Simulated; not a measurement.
# Simulated STM of Ni(110)-(2x1)-O added row, part 3 of 4

Wanted: filled- and empty-state images of Ni(110)-(2x1)-O added row.

Plane-wave DFT, r2SCAN, built-in PAW (the session's first sound run).

So far, work function, upper face (eV): step 2 (relaxing the slab) 4.85.

### Step 3. Band densities for the images (continued)

Level of this step: plane-wave DFT, r2SCAN, built-in PAW; Tersoff-Hamann images.

Band density in the cb plane at fractional x = 0.500, with atoms of Ni and O within 0.2 Å of it.

Ten steps, logarithmic in the rise over the least value, from '0' (0.0 Å⁻³) to '9' (2.6 Å⁻³), each cell a mean:
```
00000000001111000111023320000000000000000000
00000000012454101355211100000000000000000000
00000000014896202698310000000000000000000000
00000000014896202698410000000000000000000000
00000000013553101455310000000000000000000000
00000000001111000111100000000000000000000000
00000000000110000011000000000000000000000000
00000000001332001233210000000000000000000000
00000000014775102587410000000000000000000000
00000000015896202698410000000000000000000000
00000000013675201576300000000000000000000000
00000000001222100222112210000000000000000000
00000000000110000010034431000000000000000000
```
Columns run along c (16.0 Å, from fractional 0.25 to 0.97 of the cell), rows up along b (5.0 Å). Atoms in or near the plane, at fractional coordinates: Ni at (0.44, 0.25), Ni at (0.44, 0.75), Ni at (0.55, 0.25), Ni at (0.55, 0.75), O at (0.62, 0.00).

By hand: a state at energy E under a flat barrier decays with κ = 0.512 √(barrier in eV) Å⁻¹. For the window at +0.2 V the mean barrier is 4.86 − (+0.10) = 4.76 eV, so κ = 1.12 Å⁻¹ for states at the zone centre; the fit gives 1.35 Å⁻¹. It is larger, as for states with momentum along the surface, which decay faster.

Over the biases and setpoints the corrugation runs from 0.44 to 0.85 Å.

### Step 4. Another functional: hamiltonian.xc = "pbe"

This step: plane-wave DFT, PBE, built-in PAW; Tersoff-Hamann images, but for the change named below.

The geometry is kept and the functional is PBE; other changes against the main runs: but for the change named below files and cutoff 500 → 420.

Contents of input.yaml:

```yaml
crystal:
  lattice:
    - [3.52, 0.0, 0.0]
    - [0.0, 4.9780317396, 0.0]
    - [0.0, 0.0, 22.0780317396]
  atoms:
    - { symbol: Ni, position: [0.0, 0.0, 0.3849980877], spin: 0.7 }
    - { symbol: Ni, position: [0.0, 0.5, 0.3849980877], spin: 0.7 }
    - { symbol: Ni, position: [0.5, 0.25, 0.4413666965], spin: 0.7 }
    - { symbol: Ni, position: [0.5, 0.75, 0.4413666965], spin: 0.7 }
    - { symbol: Ni, position: [0.0, 0.0, 0.4924925283], spin: 0.7 }
    - { symbol: Ni, position: [0.0, 0.5, 0.4954138194], spin: 0.7 }
    - { symbol: Ni, position: [0.5, 0.2538811704, 0.5498951834], spin: 0.7 }
    - { symbol: Ni, position: [0.5, 0.7461188296, 0.5498951834], spin: 0.7 }
    - { symbol: Ni, position: [0.0, 0.0, 0.6054472472], spin: 0.7 }
    - { symbol: O, position: [0.5, 0.0, 0.6184209534] }
magnetization:
  spin_polarized: true
kpoints:
  mp_grid: { grid: [18, 12, 1] }
hamiltonian:
  xc: pbe
scf:
  occupations: { method: fermi_dirac, width: 0.05 }
  convergence: { dr2_threshold: 1.0e-09 }
  n_extra_bands: 22
efield:
  axis: 3
  dipole_correction: true
  ramp_position: 0.97
  ramp_width: 0.06
output:
  band_densities: [{ e_range: [-0.7, 0] }, { e_range: [0, 0.7] }]
  write_potential: true
  write_density: true
  volumetric_format: npy
```

The run is started by

```
dft run input.yaml --threads 4 --pin off --max-ram 12288MiB --backend cpu --events-out ev --progress --plain --runs-dir out
```

Numbers of over 12 decimals in the logs are rounded to 6 here.

Output:

```text
[...]
Crystal: 10 atoms, lattice volume = 386.866 Å³
Basis set: ecut = 420 eV, 7551 PW (Γ)
Bands: 106, of which v1, the nominal top of the filled ones, is band 84 counted from 1 (83 counted from 0)
Symmetry: 4 space group operations
k-points: 70 of 216
[...]
Starting moments: Σ|m| = 6.3 μB on 9 of 10 sites
[...]
SCF iter   1: F=—  HF=-53111.603662 eV  |F-HF|=—  |Δ(HF+E_count)|=         —  Δρ=3.88e-2 (↑2.94e-2 ↓3.88e-2)  dr2=1.16e1  dr2_m=2.61e0  M=8.306 μB ∫|m|=8.702 μB  β_m=0.94  ethr=3.10e-3  p=0.000 e·Å  D=7.27e-7 V/Å  ΔV_dip=-0.00 eV  dr2_dipole=1.53e-2  V_vac-E_F(+/−)=6.91/6.91 eV  ⟨swp⟩=9.7  Hψ=75226  notcnv=0  defer=637
[...]
SCF iter   2: F=—  HF=-53112.403715 eV  |F-HF|=—  |Δ(HF+E_count)|=   8.00e-1  Δρ=1.61e-2 (↑1.61e-2 ↓1.53e-2)  dr2=3.53e0  dr2_m=5.30e-2  M=7.680 μB ∫|m|=8.385 μB  β_m=0.32  ethr=3.10e-3  p=0.031 e·Å  D=1.47e-2 V/Å  ΔV_dip=-0.32 eV  dr2_dipole=7.38e-2  V_vac-E_F(+/−)=5.63/5.96 eV  ⟨swp⟩=2.4  Hψ=25236  notcnv=0  defer=1513
density mixer auto → msr1: a metal under ldos (density of states about μ 3.29 of a free-electron gas's, 96 screened modes)
SCF iter   3: F=—  HF=-53115.926434 eV  |F-HF|=—  |Δ(HF+E_count)|=    3.52e0  Δρ=1.15e-2 (↑1.15e-2 ↓9.98e-3)  dr2=1.01e0  dr2_m=1.96e-1  M=7.456 μB ∫|m|=8.245 μB  β_m=0.47  ethr=2.10e-3  p=0.033 e·Å  D=1.57e-2 V/Å  ΔV_dip=-0.35 eV  dr2_dipole=8.40e-2  V_vac-E_F(+/−)=5.01/5.36 eV  ⟨swp⟩=2.6  Hψ=22999  notcnv=0  defer=1513
[...]
SCF iter  20: F=-53119.795922 eV  HF=-53119.795922 eV  |F-HF|=2.91e-11  |Δ(HF+E_count)|=  4.73e-10  Δρ=3.40e-7 (↑6.00e-8 ↓3.40e-7)  dr2=6.10e-10  dr2_m=8.88e-11  M=6.508 μB ∫|m|=7.327 μB  ethr=1.00e-12  p=-0.040 e·Å  D=-1.87e-2 V/Å  ΔV_dip=0.41 eV  dr2_dipole=2.50e-12  V_vac-E_F(+/−)=4.85/4.44 eV  ⟨swp⟩=13.5  Hψ=62406  notcnv=0
SCF 1 converged in 20 iterations: F = -53119.795922 eV  dr2 = 6.10e-10
[...]
SCF converged after 20 iterations
Magnetization: 6.5078 μB (87.2539 up, 80.7461 down)
Absolute magnetization: 7.3332 μB (∫|ρ↑−ρ↓|, with the PAW one-centre terms)
[...]
Per-site moments (μB) at R_I (Å): [(0.766662, 0.978972), (0.845043, 1.005577), (0.704948, 0.988421), (0.704948, 0.988421), (0.798584, 0.978972), (0.756931, 1.005577), (0.717407, 0.813177), (0.717407, 0.813177), (0.576518, 0.735552), (0.161288, 0.735552)]
Free energy (F): -53119.795922 eV
[...]
Internal energy: -53119.670355 eV  (E = F + TS)
E sigma→0 (E₀):  -53119.733139 eV
Entropy (-TS):   -0.125567 eV (-12.557 meV/atom)
Fermi energy:    1.424772 eV
Dipole field:    D = -0.018653 V/Å  (p = -0.039879 e·Å, saw-weighted, corrected)
Work function:   Φ+ = 4.8484 eV   Φ− = 4.4366 eV
[...]
--- Band table (eV; the first three rows and the last of 140) ---
  k-point 0 ↑: bands = [... 80 lower, 0.7117, 0.7122, 0.7826, 0.8465, 0.8871, 0.9077, 0.9635, 2.1487, ... 18 higher]
  k-point 1 ↑: bands = [... 80 lower, 0.7025, 0.7167, 0.7820, 0.8094, 0.8543, 0.9366, 0.9614, 1.8955, ... 18 higher]
  k-point 2 ↑: bands = [... 80 lower, 0.6653, 0.6930, 0.7509, 0.7944, 0.7967, 0.9252, 0.9648, 1.4094, ... 18 higher]
  k-point 69 ↓: bands = [... 80 lower, 1.3496, 1.3784, 1.5483, 1.7371, 1.8804, 1.9360, 2.0246, 2.2052, ... 18 higher]
--- Band densities, each state counted as filled ---
  window                                       electrons  max residual (eV)  cut levels
  e_range: [-0.7, 0]                 4.365741 + 8.944444             4.3e-6           0
  e_range: [0, 0.7]                  1.041667 + 6.699074             4.9e-4           0
```

It took 8.2 min on 4 threads of Arm Neoverse V1, shared host; peak memory 5.2 GiB.

This step gave:

```
energy at zero smearing        : -53119.7331 eV
total moment                   : 6.508 μB
work function, upper face      : 4.848 eV
work function, lower face      : 4.437 eV
dipole along the normal        : -0.03988 e·Å
decay constant at -0.7 V       : 1.367 Å⁻¹
decay constant at +0.7 V       : 1.300 Å⁻¹
step between the vacuum levels : 0.4118 eV
```

Tip height over the top atom over a1 and a2. Constant current at the density 4.141e-06 e/Å^3, sample bias -0.7 V.

Values in Å, 12 rows by 16 columns, each cell a mean:
```
3.74 3.74 3.71 3.69 3.65 3.62 3.58 3.56 3.56 3.57 3.60 3.63 3.67 3.70 3.72 3.74
3.69 3.69 3.67 3.64 3.60 3.57 3.53 3.51 3.50 3.51 3.54 3.58 3.62 3.65 3.67 3.69
3.58 3.58 3.55 3.53 3.49 3.45 3.41 3.39 3.38 3.39 3.43 3.46 3.50 3.54 3.57 3.58
3.46 3.45 3.43 3.40 3.36 3.32 3.28 3.26 3.25 3.26 3.29 3.33 3.38 3.41 3.44 3.46
3.29 3.29 3.26 3.23 3.18 3.14 3.10 3.07 3.06 3.08 3.11 3.15 3.20 3.24 3.27 3.29
3.21 3.20 3.17 3.14 3.10 3.05 3.01 2.98 2.97 2.98 3.02 3.06 3.12 3.15 3.19 3.20
3.26 3.26 3.23 3.20 3.15 3.11 3.06 3.04 3.03 3.04 3.08 3.12 3.17 3.21 3.24 3.26
3.39 3.39 3.36 3.33 3.29 3.25 3.20 3.18 3.17 3.18 3.22 3.26 3.31 3.34 3.37 3.39
3.56 3.55 3.53 3.50 3.46 3.42 3.38 3.36 3.35 3.36 3.40 3.43 3.48 3.51 3.54 3.55
3.66 3.65 3.63 3.60 3.56 3.53 3.49 3.47 3.46 3.47 3.50 3.54 3.58 3.61 3.64 3.65
3.73 3.73 3.71 3.68 3.64 3.61 3.57 3.55 3.55 3.56 3.59 3.62 3.66 3.69 3.72 3.73
3.76 3.75 3.73 3.71 3.67 3.64 3.60 3.58 3.57 3.59 3.61 3.64 3.68 3.71 3.74 3.75
```
Columns: a1 from 0 to 0.958; rows upwards: a2 from 0 to 0.944.

Tip height over the top atom over a1 and a2. Constant current at the density 3.432e-06 e/Å^3, sample bias -0.7 V, tip polarisation 0.4 along the up spin.

Values in Å, 12 rows by 16 columns, each cell a mean:
```
3.73 3.73 3.71 3.69 3.65 3.63 3.60 3.58 3.58 3.58 3.61 3.63 3.67 3.69 3.72 3.73
3.68 3.68 3.66 3.64 3.60 3.57 3.54 3.53 3.52 3.53 3.55 3.58 3.62 3.64 3.67 3.68
3.58 3.57 3.55 3.52 3.49 3.46 3.43 3.41 3.40 3.41 3.44 3.47 3.50 3.53 3.56 3.57
3.45 3.45 3.42 3.40 3.36 3.33 3.29 3.28 3.27 3.28 3.31 3.34 3.38 3.41 3.43 3.45
3.28 3.27 3.25 3.22 3.18 3.15 3.11 3.09 3.08 3.09 3.12 3.16 3.20 3.23 3.26 3.28
3.19 3.18 3.16 3.13 3.09 3.05 3.02 2.99 2.99 3.00 3.03 3.06 3.11 3.14 3.17 3.19
3.25 3.24 3.22 3.19 3.15 3.11 3.08 3.06 3.05 3.06 3.09 3.12 3.17 3.20 3.23 3.24
3.38 3.38 3.35 3.33 3.29 3.26 3.22 3.20 3.19 3.20 3.23 3.26 3.31 3.34 3.36 3.38
3.55 3.54 3.52 3.50 3.46 3.43 3.40 3.38 3.37 3.38 3.41 3.44 3.47 3.50 3.53 3.54
3.65 3.64 3.62 3.60 3.56 3.53 3.50 3.49 3.48 3.49 3.51 3.54 3.58 3.60 3.63 3.64
3.72 3.72 3.70 3.68 3.64 3.62 3.59 3.57 3.57 3.57 3.60 3.62 3.66 3.68 3.71 3.72
3.75 3.74 3.72 3.70 3.67 3.64 3.61 3.60 3.59 3.60 3.62 3.65 3.68 3.71 3.73 3.74
```
Columns: a1 from 0 to 0.958; rows upwards: a2 from 0 to 0.944.

Tip height over the top atom over a1 and a2. Constant current at the density 2.352e-06 e/Å^3, sample bias +0.7 V.

Ten even steps from '0' (3.06 Å) to '9' (3.77 Å):
```
999998877666566677889999
999988776655555667788999
888887766555455566778888
887776655444444455667778
777666554333333345566677
665554433222222233445556
444443322111111122334444
443332211100000111223334
333322211000000011222333
443332211100000111223334
444443322111111122334444
665554433222222233445556
777666554333333345566677
887776655444444455667778
888887766555455566778888
999988776655555667788999
999998877666566677889999
999998877666666677889999
```
Columns: a1 from 0 to 0.958; rows upwards: a2 from 0 to 0.944.

Tip height over the top atom over a1 and a2. Constant current at the density 1.937e-06 e/Å^3, sample bias +0.7 V, tip polarisation 0.4 along the up spin.

Ten even steps from '_' (3.05 Å) to '@' (3.77 Å):
```
@@@@@@@@@@%%%%##****++++++++++****##%%%%@@@@@@@@
@@@@@@@@%%%%####****++++++++++****####%%%%@@@@@@
@@%%%%%%%%####****++==========++****####%%%%%%%%
%%%%%%####****++++====------====++++****####%%%%
######******++====----::::::----====++******####
******++++++==----::::......::::----==++++++****
++++++======--::::....______....::::--======++++
========----::::....__________....::::----======
======------::....______________....::------====
========----::::....__________....::::----======
++++++======--::::....______....::::--======++++
******++++++==----::::......::::----==++++++****
######******++====----::::::----====++******####
%%%%%%####****++++====------====++++****####%%%%
@@%%%%%%%%####****++==========++****####%%%%%%%%
@@@@@@@@%%%%####****++++++++++****####%%%%@@@@@@
@@@@@@@@@@%%%%##****++++++++++****##%%%%@@@@@@@@
@@@@@@@@@@%%%%####****++++++****####%%%%@@@@@@@@
```
Columns: a1 from 0 to 0.958; rows upwards: a2 from 0 to 0.944.

Site moment by atom:

```
atom  site moment (μB)
 Ni1             0.767
 Ni2             0.845
 Ni3             0.705
 Ni4             0.705
 Ni5             0.799
 Ni6             0.757
 Ni7             0.717
 Ni8             0.717
 Ni9             0.577
 O10             0.161
```

The work function comes to 4.85 eV, -0.01 eV from the first level.

### Step 5. Another functional: hamiltonian.xc = "lda"

This step: plane-wave DFT, LDA, built-in PAW; Tersoff-Hamann images, but for the change named below.

The geometry is kept and the functional is LDA; other changes against the main runs: but for the change named below files and cutoff 500 → 420.

input.yaml, as its differences from that of step 4:

```diff
@@ -21,3 +21,3 @@
 hamiltonian:
-  xc: pbe
+  xc: lda
 scf:
```

Output:

```text
[...]
Crystal: 10 atoms, lattice volume = 386.866 Å³
Basis set: ecut = 420 eV, 7551 PW (Γ)
Bands: 106, of which v1, the nominal top of the filled ones, is band 84 counted from 1 (83 counted from 0)
Symmetry: 4 space group operations
k-points: 70 of 216
[...]
Starting moments: Σ|m| = 6.3 μB on 9 of 10 sites
[...]
SCF iter   1: F=—  HF=-52501.235710 eV  |F-HF|=—  |Δ(HF+E_count)|=         —  Δρ=4.23e-2 (↑2.43e-2 ↓4.23e-2)  dr2=1.23e1  dr2_m=2.30e0  M=8.177 μB ∫|m|=8.521 μB  β_m=1.00  ethr=3.10e-3  p=0.000 e·Å  D=7.27e-7 V/Å  ΔV_dip=-0.00 eV  dr2_dipole=5.14e-3  V_vac-E_F(+/−)=7.19/7.19 eV  ⟨swp⟩=9.8  Hψ=76139  notcnv=0  defer=650
[...]
SCF iter  19: F=-52509.058473 eV  HF=-52509.058473 eV  |F-HF|=2.55e-10  |Δ(HF+E_count)|=  8.08e-10  Δρ=2.58e-7 (↑3.54e-8 ↓2.58e-7)  dr2=3.42e-10  dr2_m=4.67e-11  M=6.327 μB ∫|m|=6.910 μB  ethr=1.00e-12  p=-0.042 e·Å  D=-1.96e-2 V/Å  ΔV_dip=0.43 eV  dr2_dipole=1.47e-11  V_vac-E_F(+/−)=5.28/4.85 eV  ⟨swp⟩=2.2  Hψ=34760  notcnv=0
SCF 1 converged in 19 iterations: F = -52509.058473 eV  dr2 = 3.42e-10
[...]
SCF converged after 19 iterations
Magnetization: 6.3274 μB (87.1637 up, 80.8363 down)
Absolute magnetization: 6.9154 μB (∫|ρ↑−ρ↓|, with the PAW one-centre terms)
[...]
Per-site moments (μB) at R_I (Å): [(0.736096, 0.978972), (0.819665, 1.005577), (0.679688, 0.988421), (0.679688, 0.988421), (0.766742, 0.978972), (0.730531, 1.005577), (0.683860, 0.813177), (0.683860, 0.813177), (0.537596, 0.735552), (0.156252, 0.735552)]
Free energy (F): -52509.058473 eV
[...]
Internal energy: -52508.914232 eV  (E = F + TS)
E sigma→0 (E₀):  -52508.986353 eV
Entropy (-TS):   -0.144241 eV (-14.424 meV/atom)
Fermi energy:    0.991219 eV
Dipole field:    D = -0.019580 V/Å  (p = -0.041861 e·Å, saw-weighted, corrected)
Work function:   Φ+ = 5.2795 eV   Φ− = 4.8472 eV
[...]
--- Band table (eV; the first three rows and the last of 140) ---
  k-point 0 ↑: bands = [... 80 lower, 0.3257, 0.3352, 0.4366, 0.5006, 0.5289, 0.5515, 0.6052, 1.7618, ... 18 higher]
  k-point 1 ↑: bands = [... 80 lower, 0.3269, 0.3330, 0.4375, 0.4534, 0.4982, 0.5876, 0.6009, 1.5091, ... 18 higher]
  k-point 2 ↑: bands = [... 80 lower, 0.3062, 0.3282, 0.4000, 0.4398, 0.4424, 0.5584, 0.6199, 1.0240, ... 18 higher]
  k-point 69 ↓: bands = [... 80 lower, 0.8981, 0.9039, 1.0509, 1.3000, 1.4549, 1.4912, 1.5750, 1.7813, ... 18 higher]
--- Band densities, each state counted as filled ---
  window                                       electrons  max residual (eV)  cut levels
  e_range: [-0.7, 0]                 5.509259 + 9.250000             2.5e-6           0
  e_range: [0, 0.7]                  1.013889 + 6.495370             4.7e-4           0
```

It took 8 min on 4 threads; peak memory 5.2 GiB.

Numbers from this step:

| Item | Value |
| --- | --- |
| energy at zero smearing | -52508.9864 eV |
| total moment | 6.327 μB |
| work function, upper face | 5.279 eV |
| work function, lower face | 4.847 eV |
| dipole along the normal | -0.04186 e·Å |
| decay constant at -0.7 V | 1.418 Å⁻¹ |
| decay constant at +0.7 V | 1.370 Å⁻¹ |
| step between the vacuum levels | 0.4323 eV |

Tip height over the top atom over a1 and a2. Constant current at the density 3.285e-06 e/Å^3, sample bias -0.7 V.

Ten even steps from '0' (2.97 Å) to '9' (3.76 Å):
```
999999888777777788899999
999998887777777778889999
888888777666666677788888
888777766655555666777788
776666555444444455566667
555555443333333334455555
444433322211111222333444
333322211100000111222333
222222110000000001122222
333322211100000111222333
444433322211111222333444
555555443333333334455555
776666555444444455566667
888777766655555666777788
888888777666666677788888
999998887777777778889999
999999888777777788899999
999999888877777888899999
```
Columns: a1 from 0 to 0.958; rows upwards: a2 from 0 to 0.944.

Tip height over the top atom over a1 and a2. Constant current at the density 2.755e-06 e/Å^3, sample bias -0.7 V, tip polarisation 0.4 along the up spin.

Ten even steps from '_' (2.99 Å) to '@' (3.75 Å):
```
@@@@@@@@@@@@%%%%%%%%##########%%%%%%%%@@@@@@@@@@
@@@@@@@@@@%%%%%%##################%%%%%%@@@@@@@@
%%%%%%%%%%%%########**********########%%%%%%%%%%
%%%%##########******++++++++++******##########%%
##**********++++++++==========++++++++**********
++++++++++======------------------======++++++++
========------::::::..........::::::------======
----::::::::......______________......::::::::--
::::::::::......__________________......::::::::
----::::::::......______________......::::::::--
========------::::::..........::::::------======
++++++++++======------------------======++++++++
##**********++++++++==========++++++++**********
%%%%##########******++++++++++******##########%%
%%%%%%%%%%%%########**********########%%%%%%%%%%
@@@@@@@@@@%%%%%%##################%%%%%%@@@@@@@@
@@@@@@@@@@@@%%%%%%%%##########%%%%%%%%@@@@@@@@@@
@@@@@@@@@@@@%%%%%%%%##########%%%%%%%%@@@@@@@@@@
```
Columns: a1 from 0 to 0.958; rows upwards: a2 from 0 to 0.944.

Tip height over the top atom over a1 and a2. Constant current at the density 1.790e-06 e/Å^3, sample bias +0.7 V.

Ten even steps from '0' (3.02 Å) to '9' (3.77 Å):
```
999998877766666777889999
999988877666666677888999
888887766655555666778888
888777665544444556677788
777666554433333445566677
665554443322222334445556
444443322111111122334444
333332211100000111223333
333322211000000011222333
333332211100000111223333
444443322111111122334444
665554443322222334445556
777666554433333445566677
888777665544444556677788
888887766655555666778888
999988877666666677888999
999998877766666777889999
999998887766666778889999
```
Columns: a1 from 0 to 0.958; rows upwards: a2 from 0 to 0.944.

Tip height over the top atom over a1 and a2. Constant current at the density 1.428e-06 e/Å^3, sample bias +0.7 V, tip polarisation 0.4 along the up spin.

Ten even steps from '0' (3.01 Å) to '9' (3.77 Å):
```
999998877666666677889999
999988776665556667788999
988887766555555566778888
888777665544444556677788
777666554433333445566677
666555443222222234455566
555444322111111122344455
444333221100000112233344
443332211000000011223334
444333221100000112233344
555444322111111122344455
666555443222222234455566
777666554433333445566677
888777665544444556677788
988887766555555566778888
999988776665556667788999
999998877666666677889999
999998877666666677889999
```
Columns: a1 from 0 to 0.958; rows upwards: a2 from 0 to 0.944.

Site moment by atom:

```
atom  site moment (μB)
 Ni1             0.736
 Ni2             0.820
 Ni3             0.680
 Ni4             0.680
 Ni5             0.767
 Ni6             0.731
 Ni7             0.684
 Ni8             0.684
 Ni9             0.538
 O10             0.156
```

The work function comes to 5.28 eV, +0.42 eV from the first level.

(Continued in part 4 of 4.)

[Logs are printed without paths, hosts, clocks, repeated set-up lines and the standing remarks that a program may print on its own settings, such as how far it seeks lower states.]

[Hosts, paths, dates, database ids (printed as entryN), source tags and the programs' standing remarks are cut or masked in the printed files.]
